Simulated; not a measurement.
## Bi (R-3m, 2 atoms in the cell) under biaxial strain in the (0001) plane, that of a and b

Aim: how do the optical modes of Bi (R-3m, 2 atoms in the cell) shift and split under this strain?

Calculated with an electronic-structure code; DFT PBEsol, scalar-relativistic, plane waves, PAW; PAW set soft_1.

The database entry behind the starting cell lists a temperature near 78 K, so it need not match the best structure at ambient conditions.

### 1. The starting structure

It takes space group R-3m (No. 166, trigonal). The conventional cell has a = 4.535 Å, b = 4.535 Å, c = 11.814 Å, α = 90.00°, β = 90.00°, γ = 120.00°. Bi has 3 Bi at 3.06 Å nearest.

### 2. Relaxation

Harmonic phonons are second derivatives at a point where the forces vanish, and they are wanted at zero stress, so atoms and cell are relaxed first.

input.yaml

```yaml
crystal:
  lattice:
    - [2.2675, 1.3091417354, 3.938]
    - [-2.2675, 1.3091417354, 3.938]
    - [0.0, -2.6182834708, 3.938]
  atoms:
    - { symbol: Bi, position: [0.234, 0.234, 0.234] }
    - { symbol: Bi, position: [0.766, 0.766, 0.766] }
kpoints:
  mp_grid: { grid: [12, 12, 12] }
hamiltonian:
  xc: pbesol
  pseudopotentials: { kind: paw, paw: { folder: soft_1 }, xc_functional: pbe }
scf:
  occupations: { method: gaussian, width: 0.1 }
output:
  forces: true
  stress: true
  eigenvalues: true
relax:
  adjacent_minimum: "off"
  f_tol: 0.005
  max_steps: 80
  cell: { stress_tol: 0.05 }
```

Run with:

```bash
$ dft run input.yaml --threads 4 --pin off --max-ram 10240MiB --backend cpu --events-out ev --progress --plain --runs-dir out
```

Numbers of over 12 decimals in the logs are rounded to 6 here.

Log:

```text
Engine: dft, aarch64-unknown-linux-gnu
Pseudopotentials: kind: paw
Pseudopotential: Bi, paw, valence charge 15, recommended cutoff 420 eV (normal), soft_1/Bi.paw
Functional definition: PBEsol
  exchange = pbesol_x
  correlation = pbesol_c
Crystal: 2 atoms, lattice volume = 70.139 Å³
Basis set: ecut = 420 eV, 1369 PW (Γ), exchange–correlation on 64×64×64 points (8 copies of the dense FFT grid, shifted against one another)
Bands: 19, of which v1, the nominal top of the filled ones, is band 15 counted from 1 (14 counted from 0)
Symmetry: 12 space group operations
Space group: R-3m (ITA 166), of the structure as read, at distance tolerance 4.1e-5 Å
k-points: 189 of 1728
Non-local potential: Bi, projectors of the file, l = 0: 2, l = 1: 2, l = 2: 2, l = 3: 1
PAW form: soft (Blöchl's): semilocal exchange-correlation on the pseudo side does not see the compensation charge
PAW frozen core: Bi, regenerated for the run's functional, and the local potential with it (the file was generated under x = pbe(κ = 0.804, μ = 0.219515), c = pbe(β = 0.066725))
PAW one-centre angular grid: Bi, 590 points (default); XC on 64 Gauss nodes
Initial density: superposition of atomic densities (chi_scale 0.1, normalization cell)
Initial wavefunctions: pseudopotential atomic-orbital guess
Functional: x = pbesol(κ = 0.804, μ = 0.123457), c = pbesol(β = 0.046)
SCF iter   1: F=—  HF=-24488.940238 eV  |F-HF|=—  |Δ(HF+E_count)|=         —  Δρ=1.15e-2  dr2=7.73e-2  ethr=3.10e-3  ⟨swp⟩=6.0  Hψ=18109  notcnv=0
preconditioner: auto → Kerker (q_TF=auto, 2.368 Å⁻¹)  [metal: Δε(μ)=0.041 eV  Ē_g=20.185 eV  σ=0.100 eV  W_gap=0.23  n_scr=14 (ndim 8)  ℏωp=24.3 eV  f_vac=0.000  D(μ)=0.23/eV (n_scr^D=0)]
SCF iter   2: F=—  HF=-24488.931059 eV  |F-HF|=—  |Δ(HF+E_count)|=   9.18e-3  Δρ=7.40e-3  dr2=3.37e-2  ethr=2.58e-4  ⟨swp⟩=1.0  Hψ=5103  notcnv=0
SCF iter   3: F=—  HF=-24488.926781 eV  |F-HF|=—  |Δ(HF+E_count)|=   4.28e-3  Δρ=8.94e-4  dr2=8.54e-4  ethr=1.12e-4  ⟨swp⟩=2.0  Hψ=6429  notcnv=0
SCF iter   4: F=—  HF=-24488.926719 eV  |F-HF|=—  |Δ(HF+E_count)|=   6.27e-5  Δρ=3.86e-4  dr2=1.31e-4  ethr=2.85e-6  ⟨swp⟩=2.0  Hψ=6428  notcnv=0
SCF iter   5: F=—  HF=-24488.926700 eV  |F-HF|=—  |Δ(HF+E_count)|=   1.88e-5  Δρ=1.37e-4  dr2=2.56e-5  ethr=4.36e-7  ⟨swp⟩=2.0  Hψ=5943  notcnv=0
SCF iter   6: F=—  HF=-24488.926701 eV  |F-HF|=—  |Δ(HF+E_count)|=   1.03e-6  Δρ=2.72e-5  dr2=8.40e-7  ethr=8.53e-8  ⟨swp⟩=2.0  Hψ=4554  notcnv=0
SCF iter   7: F=-24488.926701 eV  HF=-24488.926701 eV  |F-HF|=1.08e-8  |Δ(HF+E_count)|=   2.34e-7  Δρ=5.82e-6  dr2=5.02e-8  ethr=3.33e-10  ⟨swp⟩=6.1  Hψ=17365  notcnv=0
SCF 1 converged in 7 iterations: F = -24488.926701 eV  dr2 = 5.02e-8
  greatest PAW one-centre occupation: 0.988 electrons in one spin orbital (limit 2), on the Bi atom at site 1 (counted from 0), in its partial waves of l = 2
relax step   1: F+E_penalty+E_count = -24488.92670101 eV  Δ(F+E_penalty+E_count) = +0.000e0 eV  max|allowed force component| = 1.576e-1 eV/Å  Δτ_max = 0.0000 Å  P = -0.217 GPa  Ω = 70.139 Å³  (7 SCF iters, dr2 threshold 1.00e-7 eV, accepted)
Crystal: 2 atoms, lattice volume = 69.388 Å³
Basis set: ecut = 420 eV, 1333 PW (Γ), exchange–correlation on 64×64×64 points (8 copies of the dense FFT grid, shifted against one another)
Initial density: handed on by an earlier stage of this run
Initial wavefunctions: those handed on with the density
iter 1 solved again at ethr=1.71e-6 eV; its pass at ethr=3.10e-3 eV (dr2=5.13e-4 eV) is discarded
SCF iter   1: F=—  HF=-24488.931024 eV  |F-HF|=—  |Δ(HF+E_count)|=         —  Δρ=9.35e-4  dr2=5.04e-4  ethr=1.71e-6  ⟨swp⟩=2.2  Hψ=22733  notcnv=0
preconditioner: auto → Kerker (q_TF=auto, 2.372 Å⁻¹)  [metal: Δε(μ)=0.057 eV  Ē_g=20.300 eV  σ=0.100 eV  W_gap=0.31  n_scr=14 (ndim 8)  ℏωp=24.4 eV  f_vac=0.000  D(μ)=0.27/eV (n_scr^D=0)]
SCF iter   2: F=—  HF=-24488.930949 eV  |F-HF|=—  |Δ(HF+E_count)|=   7.50e-5  Δρ=5.62e-4  dr2=1.86e-4  ethr=1.68e-6  ⟨swp⟩=1.0  Hψ=3591  notcnv=0
SCF iter   3: F=—  HF=-24488.930918 eV  |F-HF|=—  |Δ(HF+E_count)|=   3.11e-5  Δρ=7.51e-5  dr2=4.99e-6  ethr=6.20e-7  ⟨swp⟩=3.0  Hψ=6434  notcnv=0
SCF iter   4: F=—  HF=-24488.930918 eV  |F-HF|=—  |Δ(HF+E_count)|=   1.81e-7  Δρ=2.08e-5  dr2=5.27e-7  ethr=1.66e-8  ⟨swp⟩=2.7  Hψ=5732  notcnv=0
SCF iter   5: F=-24488.930918 eV  HF=-24488.930918 eV  |F-HF|=1.11e-9  |Δ(HF+E_count)|=   2.73e-8  Δρ=7.26e-6  dr2=7.70e-8  ethr=6.67e-10  ⟨swp⟩=5.0  Hψ=14492  notcnv=0
SCF 2 converged in 5 iterations: F = -24488.930918 eV  dr2 = 7.70e-8
relax step   2: F+E_penalty+E_count = -24488.93091823 eV  Δ(F+E_penalty+E_count) = -4.217e-3 eV  max|allowed force component| = 4.042e-2 eV/Å  Δτ_max = 0.0295 Å  P = -0.248 GPa  Ω = 69.388 Å³  energy of the carried Pulay correction = +5.090e-5 eV  (5 SCF iters, dr2 threshold 2.00e-7 eV, accepted)
Crystal: 2 atoms, lattice volume = 68.988 Å³
iter 1 solved again at ethr=2.93e-7 eV; its pass at ethr=3.10e-3 eV (dr2=8.80e-5 eV) is discarded
SCF iter   1: F=—  HF=-24488.931974 eV  |F-HF|=—  |Δ(HF+E_count)|=         —  Δρ=1.69e-4  dr2=2.64e-5  ethr=2.93e-7  ⟨swp⟩=3.8  Hψ=23524  notcnv=0
preconditioner: auto → Kerker (q_TF=auto, 2.375 Å⁻¹)  [metal: Δε(μ)=0.070 eV  Ē_g=20.332 eV  σ=0.100 eV  W_gap=0.37  n_scr=14 (ndim 8)  ℏωp=24.5 eV  f_vac=0.000  D(μ)=0.26/eV (n_scr^D=0)]
SCF iter   2: F=—  HF=-24488.931972 eV  |F-HF|=—  |Δ(HF+E_count)|=   1.28e-6  Δρ=1.14e-4  dr2=1.37e-5  ethr=8.82e-8  ⟨swp⟩=1.0  Hψ=3591  notcnv=0
SCF iter   3: F=—  HF=-24488.931970 eV  |F-HF|=—  |Δ(HF+E_count)|=   2.59e-6  Δρ=1.94e-5  dr2=4.31e-7  ethr=4.56e-8  ⟨swp⟩=2.0  Hψ=4147  notcnv=0
SCF iter   4: F=-24488.931970 eV  HF=-24488.931970 eV  |F-HF|=1.23e-8  |Δ(HF+E_count)|=   9.35e-8  Δρ=5.43e-6  dr2=2.48e-8  ethr=6.67e-10  ⟨swp⟩=5.3  Hψ=14915  notcnv=0
SCF 3 converged in 4 iterations: F = -24488.931970 eV  dr2 = 2.48e-8
relax step   3: F+E_penalty+E_count = -24488.93197000 eV  Δ(F+E_penalty+E_count) = -1.052e-3 eV  max|allowed force component| = 1.059e-2 eV/Å  Δτ_max = 0.0022 Å  P = +0.055 GPa  Ω = 68.988 Å³  energy of the carried Pulay correction = +7.819e-5 eV  (4 SCF iters, dr2 threshold 2.00e-7 eV, accepted)
[...]
relax step   4: F+E_penalty+E_count = -24488.93239711 eV  Δ(F+E_penalty+E_count) = -4.271e-4 eV  max|allowed force component| = 1.459e-2 eV/Å  Δτ_max = 0.0016 Å  P = +0.024 GPa  Ω = 68.945 Å³  energy of the carried Pulay correction = +8.115e-5 eV  (4 SCF iters, dr2 threshold 5.59e-8 eV, accepted)
[...]
relax step   5: F+E_penalty+E_count = -24488.93246560 eV  Δ(F+E_penalty+E_count) = -6.849e-5 eV  max|allowed force component| = 1.543e-3 eV/Å  Δτ_max = 0.0032 Å  P = -0.001 GPa  Ω = 68.886 Å³  energy of the carried Pulay correction = +8.517e-5 eV  (5 SCF iters, dr2 threshold 1.33e-8 eV, accepted)
Initial wavefunctions: pseudopotential atomic-orbital guess (no wavefunctions were taken with the density)
iter 1 solved again at ethr=1.83e-7 eV; its pass at ethr=3.10e-3 eV (dr2=5.49e-5 eV) is discarded
SCF iter   1: F=—  HF=-24488.932385 eV  |F-HF|=—  |Δ(HF+E_count)|=         —  Δρ=1.34e-5  dr2=2.36e-8  ethr=1.83e-7  ⟨swp⟩=3.6  Hψ=29437  notcnv=0
eigensolver tolerance schedule: the retry pair's looser diagonalisation over-reported the residual by 2324.15 of it (diagonalisation noise at 0.16 of the residual, at the tolerance the schedule requests for it); recorded, not acted on — ethr = c·dr2/N_el stays at c = 1.0e-1
preconditioner: auto → Kerker (q_TF=auto, 2.375 Å⁻¹)  [metal: Δε(μ)=0.080 eV  Ē_g=20.335 eV  σ=0.100 eV  W_gap=0.40  n_scr=14 (ndim 8)  ℏωp=24.5 eV  f_vac=0.000  D(μ)=0.25/eV (n_scr^D=0)]
SCF iter   2: F=—  HF=-24488.932382 eV  |F-HF|=—  |Δ(HF+E_count)|=   2.47e-6  Δρ=7.02e-6  dr2=6.46e-9  ethr=7.86e-11  ⟨swp⟩=2.1  Hψ=6371  notcnv=0
SCF iter   3: F=—  HF=-24488.932382 eV  |F-HF|=—  |Δ(HF+E_count)|=   6.17e-9  Δρ=1.08e-6  dr2=3.77e-10  ethr=2.15e-11  ⟨swp⟩=3.0  Hψ=6690  notcnv=0
SCF iter   4: F=—  HF=-24488.932382 eV  |F-HF|=—  |Δ(HF+E_count)|=  1.89e-10  Δρ=1.82e-7  dr2=4.45e-11  ethr=1.26e-12  ⟨swp⟩=2.0  Hψ=4538  notcnv=0
SCF iter   5: F=-24488.932382 eV  HF=-24488.932382 eV  |F-HF|=1.46e-11  |Δ(HF+E_count)|=  1.82e-11  Δρ=5.37e-8  dr2=2.90e-12  ethr=1.00e-12  ⟨swp⟩=6.1  Hψ=14989  notcnv=0
SCF 6 converged in 5 iterations: F = -24488.932382 eV  dr2 = 2.90e-12
relax step   6: F+E_penalty+E_count = -24488.93238224 eV  Δ(F+E_penalty+E_count) = +8.336e-5 eV  max|allowed force component| = 1.541e-3 eV/Å  Δτ_max = 0.0000 Å  P = -0.001 GPa  Ω = 68.886 Å³  stress off target by 1.40e-2 GPa  SCF on the basis re-selected at this cell (its energy is not comparable with the rows above)  (5 SCF iters)
basis re-selected at this cell: Δ(F+E_penalty+E_count) = +8.336e-5 eV, ΔP = -0.000 GPa vs the last step (what re-selecting the basis moved, of the pressure what is left beyond the Pulay correction that the steps carried, after the strain that the cell walked since its last selection, with what the two solves' SCF thresholds leave and, on support functions, any second-order correction that the steps lacked; it is no m [...]
SCF converged after 5 iterations
Free energy (F): -24488.932382 eV
Harris-Foulkes:  -24488.932382 eV  (|F-HF|=1.46e-11)
Internal energy: -24488.931156 eV  (E = F + TS)
E sigma→0 (E₀):  -24488.931769 eV
Entropy (-TS):   -0.001226 eV (-0.613 meV/atom)
Fermi energy:    9.874881 eV
--- Per-component energies (eV) ---
  E_band       = -212.251177
  E_kinetic    = 508.771207
  E_local      = -2678.402868  (includes V_loc(G=0)·N_el)
  E_nonlocal   = 820.632811
  E_hartree    = 995.081583
  E_xc         = -300.608018
  E_vxc        = -261.637892  (∫ρ·V_xc dr)
  E_paw        = -21019.205544  (= ΣΔE_a)
  E_vpaw       = -591.778035  (= ΣTr[D̂ρ^β])
  E_aug_tail   = 0.000411  (compensation charges beyond the density's cutoff)
  E_ewald      = -2815.380327
  E_core_change = 0.179589  (= ΣΔE_core)
  E_smearing   = -0.001226  (= −TS)
  E_closure    = 0.000000  (closes the sum)
  Σ components = -24488.932382   (vs F -24488.932382, Δ=0.00e0)
--- Forces (eV/Å), atoms counted from 1 ---
  atom   1  Bi     0.00000000     0.00000000    -0.00154129
  atom   2  Bi    -0.00000000    -0.00000000     0.00154129
  max |Σ_I F_I| component: 1.85e-17 eV/Å
--- Stress (GPa, compression-positive) ---
        0.005243       0.000000      -0.000000
        0.000000       0.005243       0.000000
       -0.000000       0.000000      -0.014015
  P = ⅓ Tr σ = -0.0012 GPa (-0.012 kbar)
--- Band table (eV; the first three rows and the last of 189) ---
  k-point 0: bands = [... 11 lower, 2.4710, 8.3714, 8.6448, 8.6448, 12.6145, 12.9304, 12.9304, 15.3767]
  k-point 1: bands = [... 11 lower, 2.3077, 8.4066, 8.6468, 8.6577, 12.4565, 12.5867, 12.7386, 15.0804]
  k-point 2: bands = [... 11 lower, 1.8595, 8.4757, 8.6585, 8.7166, 11.7804, 12.1399, 12.2655, 14.8454]
  k-point 188: bands = [... 11 lower, -0.2645, 9.0347, 9.3511, 9.3511, 10.4138, 10.4138, 10.4557, 17.0938]
--- Relaxed structure (5 steps of the walk, 5 accepted, 1 SCFs on fresh bases) ---
  F+E_penalty+E_count = -24488.93238224 eV   max|allowed force component| = 1.541e-3 eV/Å   (the final SCF, on the basis selected at the relaxed cell)
  cell:  # Å, volume = 68.8859 Å³
    - [2.262524, 1.306269, 3.884665]
    - [-2.262524, 1.306269, 3.884665]
    - [0, -2.612538, 3.884665]
  atoms:
    - { symbol: Bi, position: [0.236718, 0.236718, 0.236718] }
    - { symbol: Bi, position: [0.763282, 0.763282, 0.763282] }
```

It took 19 s on 4 threads of Arm Neoverse V1, shared host; peak memory 0.51 GiB; 75 s of CPU time.

Step by step:

```tsv
step	energy less that of the first step (eV)	largest force component (eV/Å)	pressure (GPa)	volume (Å³)
1	0.0000	0.1576	-0.22	70.14
2	-0.0042	0.0404	-0.25	69.39
3	-0.0053	0.0106	0.05	68.99
4	-0.0057	0.0146	0.02	68.94
5	-0.0058	0.0015	0.00	68.89
6*	-0.0057	0.0015	0.00	68.89
```

Relaxation steps marked * repeat the geometry before them on a plane-wave basis chosen anew for their cell, so energy and pressure can jump there.

The run keeps the 12 symmetry operations that it works with, so distortions that break them were not tested.

```tsv
conventional cell, symmetrised	before	after	change
a (Å)	4.535	4.525	-0.2 %
b (Å)	4.535	4.525	-0.2 %
c (Å)	11.814	11.654	-1.4 %
volume (Å³/atom)	35.07	34.44	-1.8 %
```

The atoms that moved most (Å, as changes of fractional coordinates times the final cell):

```tsv
atom	dx	dy	dz	length
Bi1	0.000	0.000	0.032	0.032
Bi2	0.000	0.000	-0.032	0.032
```

Final coordinates:

```
Bi
1.0
     2.26252    1.30627    3.88467
    -2.26252    1.30627    3.88467
     0.00000   -2.61254    3.88467
Bi
2
Direct
  0.23672 0.23672 0.23672
  0.76328 0.76328 0.76328
```

This step gave:

- pressure: -0.001177 GPa
- volume per atom: 34.44 Å³
- gap on the k-mesh: 0 eV

In this step the volume went from 35.07 to 34.44 Å³/atom.

### 3. Tight relaxation

Phonons need small forces and stress, so the relaxation is finished with tight tolerances on 12×12×12 k points.

input.yaml, the sections that differ from step 2:

```yaml
crystal:
  lattice:
    - [2.2625239534, 1.3062688136, 3.8846650256]
    - [-2.2625239534, 1.3062688136, 3.8846650256]
    - [0.0, -2.6125376271, 3.8846650256]
  atoms:
    - { symbol: Bi, position: [0.2367176603, 0.2367176603, 0.2367176603] }
    - { symbol: Bi, position: [0.7632823397, 0.7632823397, 0.7632823397] }
scf:
  occupations: { method: methfessel_paxton, width: 0.2 }
relax:
  adjacent_minimum: "off"
  f_tol: 0.001
  max_steps: 60
  cell: { stress_tol: 0.01 }
# kpoints, hamiltonian, output: as in step 2
```

Log:

```text
[...]
Crystal: 2 atoms, lattice volume = 68.886 Å³
Basis set: ecut = 420 eV, 1333 PW (Γ), exchange–correlation on 64×64×64 points (8 copies of the dense FFT grid, shifted against one another)
Bands: 19, of which v1, the nominal top of the filled ones, is band 15 counted from 1 (14 counted from 0)
Symmetry: 12 space group operations
[...]
k-points: 189 of 1728
[...]
k-point 188: bands = [... 11 lower, -0.2621, 9.0307, 9.3480, 9.3480, 10.4134, 10.4134, 10.4560, 17.0925]
--- Relaxed structure (3 steps of the walk, 3 accepted, 1 SCFs on fresh bases) ---
[...]
cell:  # Å, volume = 68.8876 Å³
    - [2.262771, 1.306412, 3.883908]
    - [-2.262771, 1.306412, 3.883908]
    - [0, -2.612823, 3.883908]
  atoms:
    - { symbol: Bi, position: [0.236679, 0.236679, 0.236679] }
    - { symbol: Bi, position: [0.763321, 0.763321, 0.763321] }
[key lines of the parts left out:]
SCF converged after 5 iterations
Free energy (F): -24488.931452 eV
Fermi energy:    9.872618 eV
P = ⅓ Tr σ = 0.0003 GPa (0.003 kbar)
```

The job ended after 13 s (4 threads; peak memory 0.51 GiB; 50 s of CPU time).

Little changed from the start: no atom moved by 0.005 Å and no cell edge by 0.1 %.

Numbers from this step:

- pressure: 3.46e-4 GPa

The largest force component left is 0.012 meV/Å and the pressure is 0.000 GPa, within the tolerances set. The cell now holds 34.44 Å³/atom.

### 4. Modes at rest

Phonons follow from the second derivative of the energy, found here by linear response.

The modes at rest are the reference of the series.

input.yaml, the sections that differ from step 3:

```yaml
crystal:
  lattice:
    - [2.2627711995, 1.3064115611, 3.8839076286]
    - [-2.2627711995, 1.3064115611, 3.8839076286]
    - [0.0, -2.6128231222, 3.8839076286]
  atoms:
    - { symbol: Bi, position: [0.2366793767, 0.2366793767, 0.2366793767] }
    - { symbol: Bi, position: [0.7633206233, 0.7633206233, 0.7633206233] }
output:
  eigenvalues: true
phonons:
  method: dfpt
# kpoints, hamiltonian, scf: as in step 3
# relax: removed
```

Log:

```text
[...]
Crystal: 2 atoms, lattice volume = 68.888 Å³
Basis set: ecut = 420 eV, 1333 PW (Γ), exchange–correlation on 64×64×64 points (8 copies of the dense FFT grid, shifted against one another)
Bands: 19, of which v1, the nominal top of the filled ones, is band 15 counted from 1 (14 counted from 0)
Symmetry: 12 space group operations
k-points: 476 of 1728 (irreducible under 2 space group operations, time reversal used)
[...]
SCF iter   1: F=—  HF=-24488.944561 eV  |F-HF|=—  |Δ(HF+E_count)|=         —  Δρ=1.12e-2  dr2=7.29e-2  ethr=3.10e-3  ⟨swp⟩=5.5  Hψ=43732  notcnv=0
[...]
SCF iter  10: F=-24488.931452 eV  HF=-24488.931452 eV  |F-HF|=1.46e-11  |Δ(HF+E_count)|=  2.91e-11  S|Δr|=    0.00e0  Δρ=6.75e-8  dr2=7.01e-12  ethr=1.00e-12  ⟨swp⟩=5.3  Hψ=35038  notcnv=0
SCF 1 converged in 10 iterations: F = -24488.931452 eV  dr2 = 7.01e-12
[...]
DFPT response loops at Γ: preconditioner auto → Kerker (q_TF=auto, 2.375 Å⁻¹) (partly filled bands, converged f_vac=0.000); β = 1.00, the filter's whole step (`scf.mixing.beta` (0.50) is not read by the response loops under this deck's `scf.mixing.preconditioner`; to damp them name `kerker` or `kerker_dos`, under which they read `scf.mixing.beta`, and type it under 1.00, their step now; both keys bind the ground state too); Broyden in place of MSR1
SCF converged after 10 iterations
[...]
Free energy (F): -24488.931452 eV
[...]
Internal energy: -24488.933009 eV  (E = F + TS)
E sigma→0 (E₀):  -24488.931841 eV
Entropy (-TS):   0.001556 eV (0.778 meV/atom)
Fermi energy:    9.872618 eV
[...]
--- Band table (eV; the first three rows and the last of 476) ---
  k-point 0: bands = [... 11 lower, 2.4711, 8.3742, 8.6428, 8.6428, 12.6113, 12.9299, 12.9299, 15.3799]
  k-point 1: bands = [... 11 lower, 2.3077, 8.4092, 8.6448, 8.6560, 12.4541, 12.5862, 12.7384, 15.0799]
  k-point 2: bands = [... 11 lower, 1.8594, 8.4774, 8.6564, 8.7159, 11.7801, 12.1388, 12.2659, 14.8446]
  k-point 475: bands = [... 11 lower, -0.2621, 9.0307, 9.3480, 9.3480, 10.4134, 10.4134, 10.4560, 17.0925]
--- Phonons (Γ-DFPT): 2 representative perturbations + reference, on 476 of 1728 k-points (Σ response iterations 6) ---
  k mesh reduced under 2 symmetry operations, with k and −k counted as one. Each operation leaves every solved perturbation unchanged. A smaller set is not used because it would not reduce the number of displacements times k-points to solve
  ASR residual: 2.067e-5 → 0.000e0 eV/Å²; symmetrization residual: 2.592e-5 eV/Å²
  ASR residual per site (eV/Å²): 2.07e-5 2.07e-5
  Γ frequencies (cm⁻¹): 0.00 0.00 0.00 65.25 65.25 99.19
  non-analytic LO–TO correction: not included (Born effective charges unavailable; polar crystals: no LO–TO splitting at Γ)
```

Run time: 43 s. Hardware: 4 threads; peak memory 1.8 GiB; 2.7 min of CPU time.

Reading the cycles: dr2 is the Hartree energy of the density residual (eV), the measure of convergence; HF is the Harris–Foulkes estimate of the energy, which meets the free energy F at convergence.

This step gave:

* sum-rule residual before enforcement: 2.07e-5 eV/Å²
* point group: -3m
* highest optical mode at the zone centre (no LO-TO term): 99.19 cm⁻¹
* lowest optical zone-centre mode: 65.25 cm⁻¹

Patterns of degenerate modes are one choice out of their space. Modes at Γ:

```tsv
mode	frequency (cm⁻¹)	symmetry
1	0.0	acoustic
2	0.0	acoustic
3	0.0	acoustic
4	65.2	Eg
5	65.2	Eg
6	99.2	A1g
```

Displacements in mode 5 (65.2 cm⁻¹), the largest set to 1:
```
Bi1  0.00  1.00  0.00
Bi2  0.00 -1.00  0.00
```

Displacements in mode 6 (99.2 cm⁻¹), the largest set to 1:
```
Bi1  0.00  0.00 -1.00
Bi2  0.00  0.00  1.00
```

Before it was imposed, the acoustic sum rule was missed by 2.1e-5 eV/Å². Small misses are needed for a sound result but don't prove that mesh and cutoff are converged. The lowest optical mode is real, 65.2 cm⁻¹.

(Continued in part 2 of 2.)

[Logs are printed without paths, hosts, clocks, repeated set-up lines and the standing remarks that a program may print on its own settings, such as how far it seeks lower states.]

[Hosts, paths, dates, database ids (printed as entryN), source tags and the programs' standing remarks are cut or masked in the printed files.]
